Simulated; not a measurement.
Consider TiGe2N4 monolayer.

The cell holds 7 atoms: 4 N, 2 Ge and 1 Ti. Its edges and angles: a = 3.037 Å, b = 3.037 Å, c = 25.291 Å, α = 90.0°, β = 90.0°, γ = 120.0°. Vacuum lies along c.

```xyz
7
Lattice="3.0371 0.0000 0.0000 -1.5185 2.6302 0.0000 0.0000 0.0000 25.2915" Properties=species:S:1:pos:R:3
N     0.0000    0.0000    9.0000
Ge    0.0000    1.7534    9.6233
N     0.0000    1.7534   11.4997
Ti    0.0000    0.0000   12.6457
N     0.0000    1.7534   13.7918
Ge    0.0000    1.7534   15.6682
N     0.0000    0.0000   16.2915
```

Level of theory: plane-wave DFT, PBE-D3(BJ), built-in PAW. Run with cutoff 420 eV, 18×18×1 k-mesh, smearing width 0.02585 eV, 1 layers, stack TiGe2N4 monolayer. Semilocal functionals give gaps that are too small, and excitons are not included. Spin-orbit coupling is left out. The outer anions sit over the metal atoms, one of several polytypes of such layers and not the lowest for every compound.

**Question.** What does the calculation give for the electronic bands?

The 60 valence electrons fill 30 bands exactly, which allows a gap. The path shows an indirect gap of 1.31 eV (valence top between K and Γ, conduction bottom between Γ and M). The least direct gap is 1.83 eV.

Electronic bands along the path, in eV, zero at the Fermi level of the run, which the smearing sets inside the gap:

| point | band 27 | band 28 | band 29 | band 30 | band 31 | band 32 | band 33 | band 34 |
| --- | --- | --- | --- | --- | --- | --- | --- | --- |
| Γ | -2.16 | -1.22 | -1.22 | -0.82 | 1.24 | 2.76 | 2.91 | 3.45 |
| halfway | -2.08 | -1.96 | -1.92 | -0.91 | 0.96 | 2.99 | 3.15 | 3.38 |
| M | -2.39 | -1.74 | -1.59 | -1.35 | 0.67 | 2.95 | 3.06 | 3.29 |
| halfway | -2.24 | -2.20 | -1.53 | -1.21 | 0.78 | 2.55 | 3.39 | 4.05 |
| K | -2.92 | -2.66 | -1.48 | -0.92 | 1.02 | 2.13 | 3.70 | 4.12 |
| halfway | -2.28 | -1.85 | -1.59 | -1.02 | 0.82 | 3.16 | 3.26 | 3.32 |
| Γ | -2.16 | -1.22 | -1.22 | -0.82 | 1.24 | 2.76 | 2.91 | 3.45 |

Measured cost of this study's runs, whether or not they are used above (PBE-D3(BJ), TiGe2N4, 7 atoms, cutoff 420 eV), all on 2 threads of Intel Xeon Platinum 8375C at 2.90GHz (Ice Lake), shared host:

| run | k-mesh | runs | wall time |
| --- | --- | --- | --- |
| cell relaxation | 12×12×1 | 1 | 2.1 min |
| SCF, bands and DOS | 18×18×1 | 1 | 29 s |
| SCF and bands | 18×18×1 | 2 | 33 to 35 s each |

[Logs are printed without paths, hosts, clocks, repeated set-up lines and the standing remarks that a program may print on its own settings, such as how far it seeks lower states.]

[Hosts, paths, dates, database ids (printed as entryN), source tags and the programs' standing remarks are cut or masked in the printed files.]

[Maps of the electrostatic potential energy from the program leave out the sawtooth potential of an applied field or a dipole correction, so their vacuum need not be flat; planar profiles and work functions include it.]
